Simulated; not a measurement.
# NaInSO: complex band structure

Aim: relax a made-up compound, NaInSO, and see how good a tunnel barrier it would be. It is built by putting S for part of the O in the NaInO2 structure of space group R-3m, with the volume rescaled by atomic radii. The parent structure comes from the Materials Project.

Main program and level: unnamed code; r2SCAN DFT, plane waves, PAW files, in the first sound run; inputs show where later runs differ.

The structure was built from a prototype and need not be the compound's stable phase.

## (1) Starting point

The structure is trigonal, space group R3m (No. 160). The conventional cell has a = 3.384 Å, b = 3.384 Å, c = 16.973 Å, α = 90.00°, β = 90.00°, γ = 120.00°. Na has 3 S at 2.53 Å and 3 O at 2.53 Å nearest. In has 3 S at 2.30 Å and 3 O at 2.30 Å nearest. Nearest to S lie 3 In at 2.30 Å and 3 Na at 2.53 Å. O has 3 In at 2.30 Å and 3 Na at 2.53 Å nearest. It derives from NaInO2. S for part of the O in the NaInO2 structure of space group R-3m. Farther neighbours and most contacts between anions are not listed.

## (2) Cell and atoms at rest

The substituted atoms don't fit the parent's cell, so cell and atoms relax together. A small smearing keeps the run stable in case the gap closes on the way.

input.yaml

```yaml
crystal:
  lattice:
    - [1.6921041592, 0.9769367918, 5.6575890051]
    - [-1.6921041592, 0.9769367918, 5.6575890051]
    - [0.0, -1.9538735836, 5.6575890051]
  atoms:
    - { symbol: Na, position: [0.5, 0.5, 0.5] }
    - { symbol: In, position: [0.0, 0.0, 0.0] }
    - { symbol: S, position: [0.73844513, 0.73844513, 0.73844513] }
    - { symbol: O, position: [0.26155487, 0.26155487, 0.26155487] }
kpoints:
  mp_grid: { grid: [8, 8, 8] }
scf:
  occupations: { method: gaussian, width: 0.03 }
hamiltonian:
  xc: r2scan
output:
  forces: true
  stress: true
relax:
  f_tol: 0.02
  max_steps: 60
  cell: {}
```

Started as:

```console
> dft run input.yaml --threads 2 --pin off --max-ram 4096MiB --backend cpu --events-out ev --progress --plain --runs-dir out
```

Numbers of over 12 decimals in the logs are rounded to 6 here.

The log of the run:

```text
basis.fft_grid_basis auto: the FFT boxes are laid along the combinations [[1, 0, -1], [0, 1, -1], [0, 0, 1]] of the cell's own vectors, 3.384, 3.384 and 5.985 Å long. The dense box has 25×25×45 points. Along the cell's own vectors, as sized, it would have 45×45×45, 3.24 times as many. Of the 6 symmetry operations that the crystal satisfies within crystal.symmetry.tolerance (time reversal apart; of a slab, those that  [...]
Engine: dft, x86_64-unknown-linux-gnu
Pseudopotentials: kind: paw
Pseudopotential: Na, paw, valence charge 9, recommended cutoff 500 eV (meta_gga), Na.paw
Pseudopotential: In, paw, valence charge 13, recommended cutoff 500 eV (meta_gga), In.paw
Pseudopotential: S, paw, valence charge 6, recommended cutoff 500 eV (meta_gga), S.paw
Pseudopotential: O, paw, valence charge 6, recommended cutoff 500 eV (meta_gga), O.paw
Functional definition: r2SCAN
  parameter k0 = 0.174
  parameter k1 = 0.065
  parameter a1 = 4.9479
  exchange = r2scan_x(k0 = k0, k1 = k1, a1 = a1)
  correlation = r2scan_c
Crystal: 4 atoms, lattice volume = 56.115 Å³
Basis set: ecut = 500 eV, 1425 PW (Γ), FFT grids on a1−a3, a2−a3, a3, exchange–correlation on 100×100×180 points (64 copies of the dense FFT grid, shifted against one another)
Bands: 21, of which v1, the nominal top of the filled ones, is band 17 counted from 1 (16 counted from 0)
Symmetry: 6 space group operations
Space group: R3m (ITA 160), of the structure as read, at distance tolerance 3.8e-5 Å
k-points: 65 of 512 (time reversal used)
Non-local potential: Na, projectors of the file, l = 0: 3, l = 1: 2, l = 2: 1
Non-local potential: In, projectors of the file, l = 0: 2, l = 1: 2, l = 2: 2, l = 3: 2
Non-local potential: S, projectors of the file, l = 0: 2, l = 1: 2, l = 2: 2
Non-local potential: O, projectors of the file, l = 0: 2, l = 1: 2, l = 2: 1
PAW form: soft (Blöchl's): semilocal exchange-correlation on the pseudo side does not see the compensation charge
PAW frozen core: Na, regenerated for the run's functional (the file was generated under x = pbe(κ = 0.804, μ = 0.219515), c = pbe(β = 0.066725))
PAW frozen core: In, regenerated for the run's functional (the file was generated under x = pbe(κ = 0.804, μ = 0.219515), c = pbe(β = 0.066725))
PAW frozen core: S, regenerated for the run's functional (the file was generated under x = pbe(κ = 0.804, μ = 0.219515), c = pbe(β = 0.066725))
PAW frozen core: O, regenerated for the run's functional (the file was generated under x = pbe(κ = 0.804, μ = 0.219515), c = pbe(β = 0.066725))
PAW one-centre angular grid: Na, 302 points (default); XC on 339 of its mesh's 2595 points in the sphere
PAW one-centre angular grid: In, 590 points (default); XC on 289 of its mesh's 2783 points in the sphere
PAW one-centre angular grid: S, 302 points (default); XC on 160 Gauss nodes
PAW one-centre angular grid: O, 302 points (default); XC on 160 Gauss nodes
Initial density: superposition of atomic densities (neutral atoms: chi_scale 0, normalization atom), corrected by the library's trained network
Initial wavefunctions: pseudopotential atomic-orbital guess
Functional: x = r2scan, c = r2scan; τ floored in thin density (d = 2e-4 eV/Å³)
SCF iter   1: F=—  HF=-8576.100285 eV  |F-HF|=—  |Δ(HF+E_count)|=         —  Δρ=1.08e-2  dr2=5.50e-2  dr2_τ=7.67e-2  ethr=1.77e-3  ⟨swp⟩=6.3  Hψ=7286  notcnv=0
preconditioner: auto → none  [insulator: Δε(μ)=2.928 eV  Ē_g=18.629 eV  σ=0.030 eV  W_gap=1.00  n_scr=16 (ndim 8)  ℏωp=28.0 eV  f_vac=0.008  D(μ)=0.00/eV (n_scr^D=0)  ε∞_Penn≈3.3]
SCF iter   2: F=—  HF=-8576.173536 eV  |F-HF|=—  |Δ(HF+E_count)|=   7.33e-2  Δρ=7.17e-3  dr2=1.83e-2  dr2_τ=3.32e-3  ethr=1.62e-4  ⟨swp⟩=3.0  Hψ=3366  notcnv=0
SCF iter   3: F=—  HF=-8576.171579 eV  |F-HF|=—  |Δ(HF+E_count)|=   1.96e-3  Δρ=2.85e-3  dr2=4.46e-3  dr2_τ=4.11e-4  ethr=5.37e-5  ⟨swp⟩=2.2  Hψ=2485  notcnv=0
SCF iter   4: F=—  HF=-8576.171122 eV  |F-HF|=—  |Δ(HF+E_count)|=   4.57e-4  Δρ=1.18e-3  dr2=4.97e-4  dr2_τ=3.32e-5  ethr=1.31e-5  ⟨swp⟩=2.0  Hψ=1691  notcnv=0
SCF iter   5: F=—  HF=-8576.171145 eV  |F-HF|=—  |Δ(HF+E_count)|=   2.26e-5  Δρ=3.44e-4  dr2=3.24e-5  dr2_τ=2.16e-6  ethr=1.46e-6  ⟨swp⟩=2.1  Hψ=1796  notcnv=0
SCF iter   6: F=—  HF=-8576.171149 eV  |F-HF|=—  |Δ(HF+E_count)|=   4.40e-6  Δρ=7.93e-5  dr2=1.85e-6  dr2_τ=2.64e-7  ethr=9.53e-8  ⟨swp⟩=2.1  Hψ=2447  notcnv=0
SCF iter   7: F=—  HF=-8576.171150 eV  |F-HF|=—  |Δ(HF+E_count)|=   8.54e-7  Δρ=2.26e-5  dr2=1.05e-7  dr2_τ=2.14e-8  ethr=5.45e-9  ⟨swp⟩=2.3  Hψ=2380  notcnv=0
SCF iter   8: F=-8576.171150 eV  HF=-8576.171150 eV  |F-HF|=1.59e-9  |Δ(HF+E_count)|=   1.20e-7  Δρ=6.00e-6  dr2=1.09e-8  dr2_τ=1.65e-9  ethr=2.94e-10  ⟨swp⟩=4.8  Hψ=4725  notcnv=0
SCF 1 converged in 8 iterations: F = -8576.171150 eV  dr2 = 1.09e-8
  greatest PAW one-centre occupation: 1.000 electrons in one spin orbital (limit 2), on the Na atom at site 0 (counted from 0), in its partial waves of l = 0
relax step   1: F+E_penalty+E_count = -8576.17115023 eV  Δ(F+E_penalty+E_count) = +0.000e0 eV  max|allowed force component| = 5.763e0 eV/Å  Δτ_max = 0.0000 Å  P = +26.655 GPa  Ω = 56.115 Å³  (8 SCF iters, dr2 threshold 1.00e-7 eV, accepted)
Crystal: 4 atoms, lattice volume = 61.606 Å³
Basis set: ecut = 500 eV, 1527 PW (Γ), FFT grids on a1−a3, a2−a3, a3, exchange–correlation on 100×100×180 points (64 copies of the dense FFT grid, shifted against one another)
Initial density: handed on by an earlier stage of this run
Initial wavefunctions: those handed on with the density
iter 1 solved again at ethr=1.16e-3 eV; its pass at ethr=3.10e-3 eV (dr2=3.95e-1 eV) is discarded
SCF iter   1: F=—  HF=-8577.034259 eV  |F-HF|=—  |Δ(HF+E_count)|=         —  Δρ=3.24e-2  dr2=3.95e-1  dr2_τ=1.72e0  ethr=1.16e-3  ⟨swp⟩=1.0  Hψ=8792  notcnv=0
automatic band count: iteration 1 solves 20 bands in place of 21: the levels show a gap, and the empty bands left out lie too high to hold charge; the band table lists the bands solved (type scf.n_extra_bands for more)
preconditioner: auto → none  [insulator: Δε(μ)=0.690 eV  Ē_g=17.392 eV  σ=0.030 eV  W_gap=1.00  n_scr=16 (ndim 8)  ℏωp=26.8 eV  f_vac=0.010  D(μ)=0.00/eV (n_scr^D=0)  ε∞_Penn≈3.4]
SCF iter   2: F=—  HF=-8577.502002 eV  |F-HF|=—  |Δ(HF+E_count)|=   4.68e-1  Δρ=1.05e-2  dr2=4.66e-2  dr2_τ=9.76e-3  ethr=1.16e-3  ⟨swp⟩=3.0  Hψ=2466  notcnv=0
SCF iter   3: F=—  HF=-8577.501771 eV  |F-HF|=—  |Δ(HF+E_count)|=   2.32e-4  Δρ=5.22e-3  dr2=9.03e-3  dr2_τ=1.24e-3  ethr=1.37e-4  ⟨swp⟩=2.1  Hψ=2074  notcnv=0
[...]
preconditioner: auto → none  [insulator: Δε(μ)=0.699 eV  Ē_g=17.184 eV  σ=0.030 eV  W_gap=1.00  n_scr=16 (ndim 8)  ℏωp=26.3 eV  f_vac=0.012  D(μ)=0.00/eV (n_scr^D=0)  ε∞_Penn≈3.3]
SCF iter   2: F=—  HF=-8577.571033 eV  |F-HF|=—  |Δ(HF+E_count)|=   5.51e-2  Δρ=2.66e-3  dr2=4.52e-3  dr2_τ=3.86e-4  ethr=3.08e-5  ⟨swp⟩=3.0  Hψ=2772  notcnv=0
SCF iter   3: F=—  HF=-8577.570704 eV  |F-HF|=—  |Δ(HF+E_count)|=   3.29e-4  Δρ=1.64e-3  dr2=1.47e-3  dr2_τ=1.98e-4  ethr=1.33e-5  ⟨swp⟩=2.0  Hψ=2340  notcnv=0
SCF iter   4: F=—  HF=-8577.570638 eV  |F-HF|=—  |Δ(HF+E_count)|=   6.65e-5  Δρ=5.10e-4  dr2=1.55e-4  dr2_τ=1.43e-5  ethr=4.32e-6  ⟨swp⟩=2.0  Hψ=1557  notcnv=0
SCF iter   5: F=—  HF=-8577.570669 eV  |F-HF|=—  |Δ(HF+E_count)|=   3.08e-5  Δρ=2.16e-4  dr2=1.89e-5  dr2_τ=1.68e-6  ethr=4.55e-7  ⟨swp⟩=2.0  Hψ=1697  notcnv=0
SCF iter   6: F=—  HF=-8577.570673 eV  |F-HF|=—  |Δ(HF+E_count)|=   4.38e-6  Δρ=6.88e-5  dr2=2.19e-6  dr2_τ=2.29e-7  ethr=5.55e-8  ⟨swp⟩=2.0  Hψ=1690  notcnv=0
SCF iter   7: F=-8577.570674 eV  HF=-8577.570674 eV  |F-HF|=5.44e-8  |Δ(HF+E_count)|=   1.05e-6  Δρ=1.80e-5  dr2=1.08e-7  dr2_τ=1.05e-8  ethr=1.18e-9  ⟨swp⟩=3.0  Hψ=5443  notcnv=0
SCF 3 converged in 7 iterations: F = -8577.570674 eV  dr2 = 1.08e-7
relax step   3: F+E_penalty+E_count = -8577.57067402 eV  Δ(F+E_penalty+E_count) = -6.705e-2 eV  max|allowed force component| = 3.974e-1 eV/Å  Δτ_max = 0.0140 Å  P = +1.124 GPa  Ω = 64.009 Å³  energy of the carried Pulay correction = -2.198e-3 eV  (7 SCF iters, dr2 threshold 4.00e-7 eV, accepted)
[...]
relax step   4: F+E_penalty+E_count = -8577.58668413 eV  Δ(F+E_penalty+E_count) = -1.601e-2 eV  max|allowed force component| = 6.355e-2 eV/Å  Δτ_max = 0.0369 Å  P = -0.126 GPa  Ω = 65.600 Å³  energy of the carried Pulay correction = -2.606e-3 eV  (6 SCF iters, dr2 threshold 4.00e-7 eV, accepted)
[...]
relax step   5: F+E_penalty+E_count = -8577.58736099 eV  Δ(F+E_penalty+E_count) = -6.769e-4 eV  max|allowed force component| = 4.999e-2 eV/Å  Δτ_max = 0.0088 Å  P = +0.034 GPa  Ω = 65.643 Å³  energy of the carried Pulay correction = -2.617e-3 eV  (5 SCF iters, dr2 threshold 2.52e-7 eV, accepted)
[...]
relax step   6: F+E_penalty+E_count = -8577.58756651 eV  Δ(F+E_penalty+E_count) = -2.055e-4 eV  max|allowed force component| = 2.357e-2 eV/Å  Δτ_max = 0.0029 Å  P = +0.025 GPa  Ω = 65.605 Å³  energy of the carried Pulay correction = -2.608e-3 eV  (5 SCF iters, dr2 threshold 1.56e-7 eV, accepted)
[...]
relax step   7: F+E_penalty+E_count = -8577.58766319 eV  Δ(F+E_penalty+E_count) = -9.668e-5 eV  max|allowed force component| = 6.674e-3 eV/Å  Δτ_max = 0.0035 Å  P = +0.012 GPa  Ω = 65.592 Å³  energy of the carried Pulay correction = -2.605e-3 eV  (6 SCF iters, dr2 threshold 3.47e-8 eV, accepted)
[...]
relax step   8: F+E_penalty+E_count = -8577.59098130 eV  Δ(F+E_penalty+E_count) = -3.318e-3 eV  max|allowed force component| = 6.885e-3 eV/Å  Δτ_max = 0.0000 Å  P = +0.046 GPa  Ω = 65.592 Å³  stress off target by 7.54e-2 GPa  SCF on the basis re-selected at this cell (its energy is not comparable with the rows above)  (8 SCF iters)
[...]
relax step   9: F+E_penalty+E_count = -8577.59098751 eV  Δ(F+E_penalty+E_count) = -6.214e-6 eV  max|allowed force component| = 2.957e-3 eV/Å  Δτ_max = 0.0015 Å  P = -0.003 GPa  Ω = 65.640 Å³  energy of the carried Pulay correction = -1.093e-5 eV  (5 SCF iters, dr2 threshold 1.42e-8 eV, accepted)
iter 1 solved again at ethr=1.56e-7 eV; its pass at ethr=3.10e-3 eV (dr2=5.32e-5 eV) is discarded
SCF iter   1: F=—  HF=-8577.590999 eV  |F-HF|=—  |Δ(HF+E_count)|=         —  Δρ=7.36e-6  dr2=1.10e-8  dr2_τ=2.15e-9  ethr=1.56e-7  ⟨swp⟩=3.8  Hψ=10741  notcnv=0
eigensolver tolerance schedule: the retry pair's looser diagonalisation over-reported the residual by 4849.41 of it (diagonalisation noise at 0.32 of the residual, at the tolerance the schedule requests for it); recorded, not acted on — ethr = c·dr2/N_el stays at c = 1.0e-1
preconditioner: auto → none  [insulator: Δε(μ)=0.780 eV  Ē_g=17.809 eV  σ=0.030 eV  W_gap=1.00  n_scr=16 (ndim 8)  ℏωp=25.9 eV  f_vac=0.020  D(μ)=0.00/eV (n_scr^D=0)  ε∞_Penn≈3.1]
SCF iter   2: F=—  HF=-8577.590998 eV  |F-HF|=—  |Δ(HF+E_count)|=   4.94e-7  Δρ=3.70e-6  dr2=2.93e-9  dr2_τ=2.47e-9  ethr=3.23e-11  ⟨swp⟩=2.4  Hψ=2598  notcnv=0
SCF iter   3: F=—  HF=-8577.590998 eV  |F-HF|=—  |Δ(HF+E_count)|=   1.45e-8  Δρ=2.31e-6  dr2=5.97e-10  dr2_τ=9.71e-10  ethr=8.61e-12  ⟨swp⟩=2.0  Hψ=1750  notcnv=0
SCF iter   4: F=—  HF=-8577.590998 eV  |F-HF|=—  |Δ(HF+E_count)|=   1.02e-8  Δρ=9.51e-7  dr2=4.55e-10  dr2_τ=1.12e-10  ethr=1.76e-12  ⟨swp⟩=2.0  Hψ=2210  notcnv=0
SCF iter   5: F=-8577.590998 eV  HF=-8577.590998 eV  |F-HF|=1.64e-11  |Δ(HF+E_count)|=  7.64e-10  Δρ=2.16e-7  dr2=1.99e-11  dr2_τ=3.65e-12  ethr=1.00e-12  ⟨swp⟩=3.6  Hψ=5513  notcnv=0
SCF 10 converged in 5 iterations: F = -8577.590998 eV  dr2 = 1.99e-11
relax step  10: F+E_penalty+E_count = -8577.59099823 eV  Δ(F+E_penalty+E_count) = -1.072e-5 eV  max|allowed force component| = 2.976e-3 eV/Å  Δτ_max = 0.0000 Å  P = -0.003 GPa  Ω = 65.640 Å³  stress off target by 3.90e-3 GPa  SCF on the basis re-selected at this cell (its energy is not comparable with the rows above)  (5 SCF iters)
basis re-selected at this cell: Δ(F+E_penalty+E_count) = -1.072e-5 eV, ΔP = +0.000 GPa vs the last step (what re-selecting the basis moved, of the pressure what is left beyond the Pulay correction that the steps carried, after the strain that the cell walked since its last selection, with what the two solves' SCF thresholds leave and, on support functions, any second-order correction that the steps lacked; it is no m [...]
SCF converged after 5 iterations
Free energy (F): -8577.590998 eV
Harris-Foulkes:  -8577.590998 eV  (|F-HF|=1.64e-11)
Internal energy: -8577.590998 eV  (E = F + TS)
E sigma→0 (E₀):  -8577.590998 eV
Fermi energy:    7.643131 eV
--- Per-component energies (eV) ---
  E_band       = -240.451978
  E_kinetic    = 649.096188
  E_local      = -2847.508610  (includes V_loc(G=0)·N_el)
  E_nonlocal   = 562.667850
  E_hartree    = 1074.165078
  E_xc         = -402.784175
  E_vxc        = -361.807217  (∫ρ·V_xc dr)
  E_paw        = -5226.169468  (= ΣΔE_a)
  E_vpaw       = -414.456326  (= ΣTr[D̂ρ^β])
  E_aug_tail   = 0.001006  (compensation charges beyond the density's cutoff)
  E_vtau       = 23.224892  (kinetic-family band-sum trace: ∫τ·v_τ [+ j·A + Jᵃ·Aᵃ] dr)
  E_ewald      = -2387.856439
  E_core_change = 0.797571  (= ΣΔE_core)
  E_smearing   = -0.000000  (= −TS)
  E_closure    = 0.000000  (closes the sum)
  Σ components = -8577.590998   (vs F -8577.590998, Δ=0.00e0)
--- Forces (eV/Å), atoms counted from 1 ---
  atom   1  Na    -0.00000000    -0.00000000    -0.00058174
  atom   2  In     0.00000000     0.00000000     0.00297499
  atom   3  S      0.00000000     0.00000000    -0.00183248
  atom   4  O      0.00000000    -0.00000000    -0.00056287
  max |Σ_I F_I| component: 2.10e-6 eV/Å
--- Stress (GPa, compression-positive) ---
       -0.003903       0.000000      -0.000000
        0.000000      -0.003903       0.000000
       -0.000000       0.000000      -0.000291
  P = ⅓ Tr σ = -0.0027 GPa (-0.027 kbar)
--- Relaxed structure (8 steps of the walk, 8 accepted, 2 SCFs on fresh bases) ---
  F+E_penalty+E_count = -8577.59099823 eV   max|allowed force component| = 2.976e-3 eV/Å   (the final SCF, on the basis selected at the relaxed cell)
  cell:  # Å, volume = 65.6398 Å³
    - [1.766230, 1.019733, 6.074108]
    - [-1.766230, 1.019733, 6.074108]
    - [1.0658789105372922e-16, -2.039466, 6.074108]
  atoms:
    - { symbol: Na, position: [0.512033, 0.512033, 0.512033] }
    - { symbol: In, position: [-0.011773, -0.011773, -0.011773] }
    - { symbol: S, position: [0.738910, 0.738910, 0.738910] }
    - { symbol: O, position: [0.260830, 0.260830, 0.260830] }
```

Run time: 35 s. Hardware: 2 threads of Intel Xeon 6975P-C (Granite Rapids), shared host; peak memory 0.68 GiB; 69 s of CPU time.

Relaxation path:

| step | energy less that of the first step (eV) | largest force component (eV/Å) | pressure (GPa) | volume (Å³) |
| --- | --- | --- | --- | --- |
| 1 | 0.0000 | 5.7626 | 26.66 | 56.11 |
| 2 | -1.3325 | 0.2499 | 4.85 | 61.61 |
| 3 | -1.3995 | 0.3974 | 1.12 | 64.01 |
| 4 | -1.4155 | 0.0635 | -0.13 | 65.60 |
| 5 | -1.4162 | 0.0500 | 0.03 | 65.64 |
| 6 | -1.4164 | 0.0236 | 0.02 | 65.60 |
| 7 | -1.4165 | 0.0067 | 0.01 | 65.59 |
| 8* | -1.4198 | 0.0069 | 0.05 | 65.59 |
| 9 | -1.4198 | 0.0030 | 0.00 | 65.64 |
| 10* | -1.4198 | 0.0030 | 0.00 | 65.64 |

Relaxation steps marked * repeat the geometry before them on a plane-wave basis chosen anew for their cell, so energy and pressure can jump there.

The run keeps the 6 symmetry operations that it works with, so distortions that break them were not tested.

| conventional cell, symmetrised | before | after | change |
| --- | --- | --- | --- |
| a (Å) | 3.384 | 3.532 | +4.4 % |
| b (Å) | 3.384 | 3.532 | +4.4 % |
| c (Å) | 16.973 | 18.222 | +7.4 % |
| volume (Å³/atom) | 14.03 | 16.41 | +17.0 % |

The atoms that moved most (Å, as changes of fractional coordinates times the final cell):

| atom | dx | dy | dz | length |
| --- | --- | --- | --- | --- |
| Na1 | 0.000 | 0.000 | 0.219 | 0.219 |
| In2 | 0.000 | 0.000 | -0.215 | 0.215 |
| O4 | 0.000 | 0.000 | -0.013 | 0.013 |
| S3 | 0.000 | 0.000 | 0.008 | 0.008 |

Numbers from this step:

```
free energy  : -8577.5910 eV
Fermi energy : 7.643 eV
pressure     : -0.002699 GPa
```

The largest force component on a free atom ends at 0.0030 eV/Å.

[end of part 1 of 3]

[Logs are printed without paths, hosts, clocks, repeated set-up lines and the standing remarks that a program may print on its own settings, such as how far it seeks lower states.]

[Hosts, paths, dates, database ids (printed as entryN), source tags and the programs' standing remarks are cut or masked in the printed files.]
